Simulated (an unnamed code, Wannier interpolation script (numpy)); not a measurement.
**Berry curvature and Hall response of 1T VSSe monolayer**

Aim: the intrinsic anomalous Hall and Nernst conductivities of 1T VSSe monolayer, and how far they are converged.

Calculated with the unnamed code; PBE with U = 1 eV on V, plane waves, spinors with spin–orbit coupling; Wannier interpolation.

## Step 1: Starting point

The cell holds 3 atoms: 1 V, 1 S and 1 Se. Cell: a = 3.643 Å, b = 3.643 Å, c = 16.060 Å, α = 90.0°, β = 90.0°, γ = 120.0°. own sheet built from covalent radii, 13 A of vacuum; start for a relaxation. Vacuum lies along c.

 

## Step 2: Coarse relaxation

The built sheet is only a guess, so atoms and in-plane cell are relaxed first, cheaply: no spin–orbit coupling and a coarse mesh. The height of the cell is held.

Contents of input.yaml:

```yaml
crystal:
  lattice:
    - [3.64266, 0.0, 0.0]
    - [-1.82133, 3.154636, 0.0]
    - [0.0, 0.0, 16.06]
  atoms:
    - { symbol: V, position: [0.0, 0.0, 0.50519332], spin: 2.0 }
    - { symbol: S, position: [0.33333333, 0.66666667, 0.59258443] }
    - { symbol: Se, position: [0.66666667, 0.33333333, 0.40222225] }
magnetization:
  spin_polarized: true
kpoints:
  mp_grid: { grid: [5, 5, 1] }
scf:
  occupations: { method: fermi_dirac, width: 0.05 }
  max_iter: 100
hamiltonian:
  xc: pbe
relax:
  adjacent_minimum: "off"
  f_tol: 0.05
  max_steps: 40
  cell: { fix: [c, alpha, beta] }
```

On the command line:

```bash
dft run input.yaml --threads 4 --pin off --max-ram 10240MiB --backend cpu --events-out ev --progress --plain --runs-dir out
```

Numbers of over 12 decimals in the logs are rounded to 6 here.

The log of the run:

```text
Engine: dft, aarch64-unknown-linux-gnu
Pseudopotentials: kind: paw
Pseudopotential: V, paw, valence charge 13, recommended cutoff 420 eV (normal), V.paw
Pseudopotential: S, paw, valence charge 6, recommended cutoff 420 eV (normal), S.paw
Pseudopotential: Se, paw, valence charge 16, recommended cutoff 420 eV (normal), Se.paw
Functional definition: PBE
[...]
F+E_penalty+E_count = -9285.91250340 eV   max|allowed force component| = 4.139e-3 eV/Å   (the final SCF, on the basis selected at the relaxed cell)
  cell:  # Å, volume = 148.4850 Å³
    - [3.267406, 0.0, 0]
    - [-1.633703, 2.829657, 0]
    - [0, 0, 16.06]
  atoms:
    - { symbol: V, position: [0, 0, 0.505207] }
    - { symbol: S, position: [0.333333, 0.666667, 0.592127] }
    - { symbol: Se, position: [0.666667, 0.333333, 0.402666] }
[key lines of the parts left out:]
SCF converged after 12 iterations
Magnetization: 0.6597 μB (17.8299 up, 17.1701 down)
Free energy (F): -9285.912503 eV
Fermi energy:    0.550650 eV
P = ⅓ Tr σ = 0.0029 GPa (0.029 kbar)
```

Run time: 12 s. Hardware: 4 threads of Arm Neoverse V1, shared host; peak memory 0.48 GiB; 44 s of CPU time.

The steps of the relaxation:

```
step  energy less that of the first step (eV)  largest force component (eV/Å)  pressure (GPa)  volume (Å³)
   1                                   0.0000                          1.5639           -4.60       184.55
   2                                  -0.4424                          1.4138            0.55       167.19
   3                                  -0.6571                          0.1196           -0.91       155.85
   4                                  -0.6404                          0.4726            0.64       140.99
   5                                  -0.6890                          0.0623           -0.09       149.30
   6                                  -0.6896                          0.0033            0.00       148.48
  7*                                  -0.6879                          0.0041            0.00       148.48
```

Relaxation steps marked * repeat the geometry before them on a plane-wave basis chosen anew for their cell, so energy and pressure can jump there. Relaxation step 4 was tried and not accepted.

Forces are held to the 6 operations that the run works with; a distortion that breaks them can't arise in this run.

```csv
cell as run,before,after,change
a (Å),3.643,3.267,-10.3 %
b (Å),3.643,3.267,-10.3 %
```

Final coordinates:

```
V S Se
1.0
     3.26741    0.00000    0.00000
    -1.63370    2.82966    0.00000
     0.00000    0.00000   16.06000
V S Se
1 1 1
Direct
  0.00000 0.00000 0.50521
  0.33333 0.66667 0.59213
  0.66667 0.33333 0.40267
```

## Step 3: Relaxation

A finer mesh and a tighter force limit carry the relaxation on; a new start also renews the basis for the changed cell.

input.yaml, the sections that differ from step 2:

```yaml
crystal:
  lattice:
    - [3.2674064113, 0.0, 0.0]
    - [-1.6337032056, 2.8296569567, 0.0]
    - [0.0, 0.0, 16.06]
  atoms:
    - { symbol: V, position: [0.0, 0.0, 0.5052067367], spin: 2.0 }
    - { symbol: S, position: [0.3333333333, 0.6666666667, 0.5921267913] }
    - { symbol: Se, position: [0.6666666667, 0.3333333333, 0.4026664719] }
kpoints:
  mp_grid: { grid: [8, 8, 1] }
relax:
  adjacent_minimum: "off"
  f_tol: 0.01
  max_steps: 60
  cell: { fix: [c, alpha, beta] }
# magnetization, scf, hamiltonian: as in step 2
```

The log of the run:

```text
[...]
Crystal: 3 atoms, lattice volume = 148.485 Å³
Basis set: ecut = 420 eV, 2969 PW (Γ), exchange–correlation on 48×48×216 points (8 copies of the dense FFT grid, shifted against one another)
Bands: 23, of which v1, the nominal top of the filled ones, is band 18 counted from 1 (17 counted from 0)
Symmetry: 6 space group operations
[...]
P = ⅓ Tr σ = -0.0093 GPa (-0.093 kbar)
--- Relaxed structure (3 steps of the walk, 3 accepted, 1 SCFs on fresh bases) ---
[...]
cell:  # Å, volume = 148.6084 Å³
    - [3.268765, -2.8879571235871246e-11, 0]
    - [-1.634382, 2.830833, 0]
    - [0, 0, 16.06]
  atoms:
    - { symbol: V, position: [0, 0, 0.505013] }
    - { symbol: S, position: [0.333333, 0.666667, 0.592098] }
    - { symbol: Se, position: [0.666667, 0.333333, 0.402890] }
[key lines of the parts left out:]
SCF converged after 8 iterations
Magnetization: 0.6409 μB (17.8205 up, 17.1795 down)
Free energy (F): -9285.921067 eV
Fermi energy:    0.559209 eV
```

Elapsed: 9.1 s, on 4 threads; peak memory 0.46 GiB; 34 s of CPU time.

Little changed from the start: no atom moved by 0.005 Å and no cell edge by 0.1 %.

The relaxations use PAW potentials, the runs below norm-conserving ones.

## Step 4: Self-consistent run

Anomalous and spin Hall currents need spin–orbit coupling here, so the states are spinors from the start. The run fixes the density and the energy scale for the windows of the Wannier step. With the coupling on, the direction of the moments lowers the symmetry and decides which components may be finite. A path through the zone is solved too, as a test for the model.

Starting order: parallel moments, majority spin along (0.00, 0.00, 1.00).

Contents of input.yaml:

```yaml
crystal:
  lattice:
    - [3.2687645973, 0.0, 0.0]
    - [-1.6343822986, 2.8308331803, 0.0]
    - [0.0, 0.0, 16.06]
  atoms:
    - { symbol: V, position: [0.0, 0.0, 0.5050127368], spin: 2.0, spin_axis: [0.0, 0.0, 1.0] }
    - { symbol: S, position: [0.3333333333, 0.6666666667, 0.5920975898] }
    - { symbol: Se, position: [0.6666666667, 0.3333333333, 0.4028896732] }
kpoints:
  mp_grid: { grid: [7, 7, 1] }
  band_path:
    path:
      - [0.0, 0.0, 0.0]
      - [0.5, 0.0, 0.0]
      - [0.3333333333, 0.3333333333, 0.0]
      - [0.0, 0.0, 0.0]
    npoints: 15
scf:
  occupations: { method: fermi_dirac, width: 0.05 }
  n_extra_bands: 13
  max_iter: 120
hamiltonian:
  xc: pbe
  pseudopotentials: { kind: nc_fr }
  hubbard: { sites: [{ species: V, l: d, u_eff: 1.0 }], double_counting: fll }
magnetization:
  noncollinear: true
  spin_orbit: true
basis:
  ecutwfc: 940.0
output:
  write_bands: true
  eigenvalues: true
checkpoint:
  write: ck
```

The log of the run:

```text
Warning: basis.ecutwfc = 940 eV is below the records' recommended 1170.089609 eV, and the density's cutoff is lower with it unless basis.ecutrho_ratio is high enough to keep the records' density cutoff: compare with a run at a higher cutoff
[...]
Crystal: 3 atoms, lattice volume = 148.608 Å³
Basis set: ecut = 940 eV, 9723 PW (Γ)
Bands: 48, of which v1, the nominal top of the filled ones, is band 35 counted from 1 (34 counted from 0)
Symmetry: 3 space group operations + 3 with time reversal
[...]
k-points: 12 of 49 (time reversal used)
Projection manifold: j_resolved (fully-relativistic pseudo-atomic orbitals)
[...]
Starting moments: Σ|m| = 2 μB on 1 of 3 sites
[...]
SCF iter   1: F=—  HF=-5608.265226 eV  |F-HF|=—  |Δ(HF+E_count)|=         —  Δρ=4.49e-2  dr2=1.95e0  dr2_m=6.86e-1  ethr=3.10e-3  |M|=1.07e0 ∫|m|=1.73e0 μB  |m|>n=1.1e-1 m-floor=1.1e-1 τ_xc=0.0e0 mc-row=1.1e-1  β_m=0.30  ⟨swp⟩=12.2  Hψ=3965  notcnv=0  defer=17
[...]
SCF iter   7: F=—  HF=-5608.057381 eV  |F-HF|=—  |Δ(HF+E_count)|=   2.30e-3  Δρ=2.48e-3  dr2=2.40e-4  dr2_m=2.09e-3  ethr=6.75e-6  |M|=1.05e0 ∫|m|=1.71e0 μB  |m|>n=1.4e-3 m-floor=2.3e-3 τ_xc=2.0e-3 mc-row=2.3e-3 uncertified=5757  β_m=0.30  ⟨swp⟩=2.7  Hψ=961  notcnv=0  defer=48
[...]
spin-set hold released at iteration 7 (site moments contracting): the magnetisation degrees of freedom join the quasi-Newton model from the next iteration; the mixer history was flushed
SCF iter   8: F=—  HF=-5608.058890 eV  |F-HF|=—  |Δ(HF+E_count)|=   1.51e-3  Δρ=2.05e-3  dr2=3.81e-4  dr2_m=1.43e-3  ethr=6.85e-7  |M|=1.05e0 ∫|m|=1.70e0 μB  |m|>n=6.8e-4 m-floor=6.9e-4 τ_xc=2.1e-3 mc-row=6.9e-4 uncertified=5029  β_m=0.65  ⟨swp⟩=3.2  Hψ=961  notcnv=0  defer=48
[...]
SCF iter  22: F=-5608.061437 eV  HF=-5608.061437 eV  |F-HF|=1.38e-8  |Δ(HF+E_count)|=   5.42e-9  Δρ=2.32e-6  dr2=1.82e-8  dr2_m=1.43e-9  ethr=2.29e-10  |M|=1.03e0 ∫|m|=1.63e0 μB  |m|>n=6.9e-4 m-floor=6.9e-4 τ_xc=2.9e-3 mc-row=6.9e-4 uncertified=89  ⟨swp⟩=3.1  Hψ=1856  notcnv=0
SCF 1 converged in 22 iterations: F = -5608.061437 eV  dr2 = 1.82e-8
NSCF: frozen V_eff on 46 k-points
SCF converged after 22 iterations
Magnetization: |M| = 1.0286 μB,  M = (+0.0000, -0.0000, +1.0286) μB
Absolute magnetization: 1.6267 μB (∫|m|)
  site 0: m = (+0.0000, -0.0000, +1.0768) μB, |m| = 1.0768 μB  (R = 0.97 Å)
  site 1: m = (-0.0000, +0.0000, -0.0759) μB, |m| = 0.0759 μB  (R = 0.97 Å)
  site 2: m = (-0.0000, +0.0000, -0.1351) μB, |m| = 0.1351 μB  (R = 1.03 Å)
Free energy (F): -5608.061437 eV
[...]
Internal energy: -5608.051786 eV  (E = F + TS)
E sigma→0 (E₀):  -5608.056612 eV
Entropy (-TS):   -0.009651 eV (-3.217 meV/atom)
Fermi energy:    0.724861 eV
[...]
--- Hubbard shell moments (per corrected site; Tr N, ν in electrons; μ in μ_B) ---
  shell 0: Tr N=3.8111  μ_S=(-0.0000, -0.0000, +1.3493)  μ_L=(+0.0000, -0.0000, -0.0188)  μ=(-0.0000, -0.0000, +1.3304)  ν=0.0199 along (-0.000, +0.000, +1.000)
--- Band table (eV; the first three rows and the last of 12) ---
  k-point 0: bands = [... 31 lower, -0.2085, 0.2404, 1.1444, 1.3050, 1.3825, 1.4789, 1.4877, 1.5272, ... 9 higher]
  k-point 1: bands = [... 31 lower, -0.5653, -0.5240, 0.0242, 0.3863, 1.1627, 1.4967, 1.5416, 2.2089, ... 9 higher]
  k-point 2: bands = [... 31 lower, -1.1174, -0.7192, -0.3543, -0.2506, 1.0601, 1.1096, 1.2968, 2.4767, ... 9 higher]
  k-point 11: bands = [... 31 lower, -2.1707, -2.0596, -1.9017, 0.5868, 0.8697, 0.9988, 2.1431, 2.2439, ... 9 higher]
Occupation matrices written to <dir>
```

The job ended after 87 s (4 threads; peak memory 2.6 GiB).

In the SCF lines HF is the Harris–Foulkes energy and dr2 the Hartree energy of the density residual, in eV; the loop may stop once dr2 is under the threshold and the program's other checks hold. Hψ counts applications of the Hamiltonian.

Numbers from this step:

```
Fermi energy  : 0.7249 eV
magnetization : 1.029 μB
```

Spin moment about the atom, smooth weight 0.5 Å wide by atom:

| atom | x (μB) | y (μB) | z (μB) | size |
| --- | --- | --- | --- | --- |
| V1 | 0.00 | 0.00 | 1.07 | 1.07 |
| S2 | 0.00 | 0.00 | -0.03 | 0.03 |
| Se3 | 0.00 | 0.00 | -0.10 | 0.10 |

The run ends ferromagnetic, in the typed pattern.

The cutoff lies under the one recommended for these potentials, to save time; total energies need not be converged at it.

## Step 5: Topological invariants

The run restarts from the converged density, follows the filled states over planes of the zone, and reads parities where the symmetry of the state allows it.

input.yaml, as its differences from that of step 4:

```diff
@@ -11,9 +11,2 @@
   mp_grid: { grid: [7, 7, 1] }
-  band_path:
-    path:
-      - [0.0, 0.0, 0.0]
-      - [0.5, 0.0, 0.0]
-      - [0.3333333333, 0.3333333333, 0.0]
-      - [0.0, 0.0, 0.0]
-    npoints: 15
 scf:
@@ -31,6 +24,5 @@
   ecutwfc: 940.0
+checkpoint:
+  read: ck
 output:
-  write_bands: true
-  eigenvalues: true
-checkpoint:
-  write: ck
+  topological_invariants: true
```

The log of the run:

```text
[...]
Crystal: 3 atoms, lattice volume = 148.608 Å³
Basis set: ecut = 940 eV, 9723 PW (Γ)
Bands: 48, of which v1, the nominal top of the filled ones, is band 35 counted from 1 (34 counted from 0)
Symmetry: 3 space group operations + 3 with time reversal
[...]
k-points: 12 of 49 (time reversal used)
[...]
smallest direct gap kept (no minimum is searched for): 0.0022 eV, known to 4.7e-3 eV, at k = (0.9911, 0.9911, 0.0000) in reciprocal vectors
  plane       C
  k3 = 0      –   in a cell that reaches it, or an image of one, bands 35 and 36 are not found separated: smallest gap kept 0.0022 eV, known to 4.7e-3 eV, at k = (0.9911, 0.9911, 0.0000) in reciprocal vectors
[key lines of the parts left out:]
Converged-ψ floor refinement (derivative, response, wavefunction or occupation consumer): ⟨swp⟩=10.0  Hψ=3157  notcnv=0
SCF converged after 2 iterations
Magnetization: |M| = 1.0286 μB,  M = (+0.0000, -0.0000, +1.0286) μB
Free energy (F): -5608.061437 eV
Fermi energy:    0.724946 eV
```

It took 87 s on 4 threads; peak memory 2.6 GiB; 5.2 min of CPU time.

Planes of the zone:

```csv
normal,place,result
b3,centre,bands touch or are unresolved
```

The lowest 35 bands and the next ones touch, or come too close for this mesh to tell, so no index of the whole zone is read.

## Step 6: The Wannier set

Hall sums need up to millions of k-points, far too many to solve directly. Wannier functions carry the Hamiltonian from a coarse mesh to any point. States in the frozen window are kept exactly on the mesh, and the wide outer window gives the s and p orbitals states to project on.

Trial orbitals: V 4s, V 3d, S 3s, S 3p, Se 4s and Se 4p (28 spinor functions). The windows are counted from the Fermi energy of the run before: outer to 11.8 eV above it, frozen to 3.0 eV.

input.yaml, the sections that differ from step 5:

```yaml
checkpoint:
  read: ck
  post_process_only: true
output:
  wannier:
    kmesh: [5, 5, 1]
    projections:
      - { species: V, l: s, shell: 4 }
      - { species: V, l: d, shell: 3 }
      - { species: S, l: s, shell: 3 }
      - { species: S, l: p, shell: 3 }
      - { species: Se, l: s, shell: 4 }
      - { species: Se, l: p, shell: 4 }
    seedname: w
    disentanglement:
      window: [-14.04, 12.49]
      frozen_window: [-14.04, 3.72]
      conv_tol: 1.0e-07
      mix: 0.5
    minimise: true
    conv_tol: 1.0e-05
    max_iter: 1500
    write_tb: true
    ahc: { kmesh: [15, 15, 1], sigma_tolerance_s_per_cm: 25.0 }
# crystal, kpoints, scf, hamiltonian, magnetization, basis: as in step 5
```

The log of the run:

```text
[...]
davidson cushion auto → off  (block headroom 13 ≥ Hubbard manifold empty extent 7; pin scf.eigensolver.cushion to override)
Crystal: 3 atoms, lattice volume = 148.608 Å³
Basis set: ecut = 940 eV, 9723 PW (Γ)
Bands: 48, of which v1, the nominal top of the filled ones, is band 35 counted from 1 (34 counted from 0)
Symmetry: 3 space group operations + 3 with time reversal
[...]
k-points: 12 of 49 (time reversal used)
Projection manifold: j_resolved (fully-relativistic pseudo-atomic orbitals)
[...]
SCF 1: post-processed at a frozen density
[...]
WARN: eigensolver did not converge (k=0): 4 band(s) unlocked after 20 sweeps at ethr=1.14e-12 eV (storage-precision floor; scheduled 1.00e-12 eV) (lowest unlocked band 44, counted from 0; max residual 6.06e-4 eV among the unlocked bands, 6.06e-4 eV over every band; other slots of this pass that fall short are told together in one closing line; warning suppressed until the next SCF loop or pass starts)
WARN: eigensolver did not converge in 9 slots of this pass, the one above among them; of largest residual over every band (k=5): 4 band(s) unlocked (lowest unlocked band 44, counted from 0; max residual 1.77e-3 eV among the unlocked bands, 1.77e-3 eV over every band); of lowest unlocked band (k=0): band 44
the Wannier pass solved 9 of the 25 points of its mesh, and has the states at the others by symmetry: states obtained by the crystal's operations at points that were solved too leave a residual of 3.65e-13 eV (read by the count's bands and the next), within 1.11e-5 eV
[...]
post-processed at a frozen density (a non-self-consistent diagonalisation pass)
Frozen density: held to its close (this run's Kohn–Sham map moves it by 1.010 times the closing residual that it is held to, a close tighter than 2.5e-8 e/Å³ being held as that figure; up to 4 times is held)
Magnetization: |M| = 1.0286 μB,  M = (+0.0000, -0.0000, +1.0286) μB
Absolute magnetization: 1.6267 μB (∫|m|)
  site 0: m = (+0.0000, -0.0000, +1.0768) μB, |m| = 1.0768 μB  (R = 0.97 Å)
  site 1: m = (-0.0000, +0.0000, -0.0759) μB, |m| = 0.0759 μB  (R = 0.97 Å)
  site 2: m = (-0.0000, +0.0000, -0.1351) μB, |m| = 0.1351 μB  (R = 1.03 Å)
Free energy (F): -5608.061437 eV
[...]
Internal energy: -5608.051786 eV  (E = F + TS)
E sigma→0 (E₀):  -5608.056612 eV
Entropy (-TS):   -0.009651 eV (-3.217 meV/atom)
Fermi energy:    0.724861 eV
[...]
--- Hubbard shell moments (per corrected site; Tr N, ν in electrons; μ in μ_B) ---
[...]
--- Band table (eV; the first three rows and the last of 12) ---
  k-point 0: bands = [... 31 lower, -0.2085, 0.2404, 1.1444, 1.3050, 1.3825, 1.4789, 1.4877, 1.5272, ... 9 higher]
  k-point 1: bands = [... 31 lower, -0.5653, -0.5240, 0.0242, 0.3863, 1.1627, 1.4967, 1.5416, 2.2089, ... 9 higher]
  k-point 2: bands = [... 31 lower, -1.1174, -0.7192, -0.3543, -0.2506, 1.0601, 1.1096, 1.2968, 2.4767, ... 9 higher]
  k-point 11: bands = [... 31 lower, -2.1707, -2.0596, -1.9017, 0.5868, 0.8697, 0.9988, 2.1431, 2.2439, ... 9 higher]
Wannier search: line search 1 of at most 1500: gauge-dependent spread (as the search counts it) 23.1838518 Å², largest recent change 5.8e0 Å² and fall left 3.2e-1 Å² against conv_tol 1.0e-5 Å², 0 stops escaped
[...]
WARN: <dir> 468 periodic images of 456 elements of H(R) lie 4.88e-4 to 1.95e-3 Å beyond their element's nearest image, near the 9.77e-4 Å window within which an element is shared among its images; whether they share it moves the interpolated H(k) by 3.1e-2 eV (Frobenius norm, root mean square over the Brillouin zone); at the model's own mesh points H(k) does not change
```

Wall time 68 s (4 threads); peak memory 1.8 GiB.

Numbers from this step:

| Quantity | Value |
| --- | --- |
| gauge-invariant spread | 30.15 Å² |
| total spread | 35.37 Å² |
| line searches of the spread | 227 |
| subspace iterations | 176 |
| mean miss of frozen states between mesh points | 0.004594 eV |

w.ahc.toml

```text
mesh = [15, 15, 1]
sigma_tolerance_s_per_cm = 25.0
# the errors of sigma are of its sum over the zone: they say nothing of the Wannier model that is summed
dis_n_iter = 176
dis_converged = true
minimise_n_iter = 227
minimise_converged = true
minimise_end = "settled"
b_vectors_match_mmn = true
fermi_source = "both-meshes"

[[fermi]]
fermi_ev = 0.7350
sigma_source = "wannier-interpolation"
sigma_s_per_cm = [-0.0170, 0.0849, 61.0061]

[fermi.scan]
fermi_ev = 0.7350
bz_sum = "stratified"
sigma_s_per_cm = [-0.0170, 0.0849, 61.0061]
sigma_error_s_per_cm = [0.2773, 0.2012, 3.5992]
stratified_sigma_s_per_cm = [-0.0170, 0.0849, 61.0061]
stratified_standard_error_s_per_cm = [0.2773, 0.2012, 3.5992]
near_crossing_error_s_per_cm = 4.6256
filled_states_min_max = [15, 18]
cells_refined = 0

[fermi.scan.terms_ang2]
omega_bar = [0.0000, -0.0000, -0.0018]
d_a = [0.0000, -0.0005, -0.0000]
d_d = [0.0000, 0.0000, -0.3705]
```

The run warns that some states missed the solver's threshold; the test on the path below shows whether that reached the model.

(Continued in part 2 of 3.)

[Logs and program files are shortened in this print: banners, set-up blocks, solver, clock and traceback lines can be left out without a mark of their own.]

[Logs are printed without paths, hosts, clocks, repeated set-up lines and the standing remarks that a program may print on its own settings, such as how far it seeks lower states.]

[Hosts, paths, dates, database ids (printed as entryN), source tags and the programs' standing remarks are cut or masked in the printed files.]

[Where a cell is said to come from a database of computed structures, the database is the Materials Project.]

[Lattice constants of own cells that a recipe calls measured were typed without a cited source.]
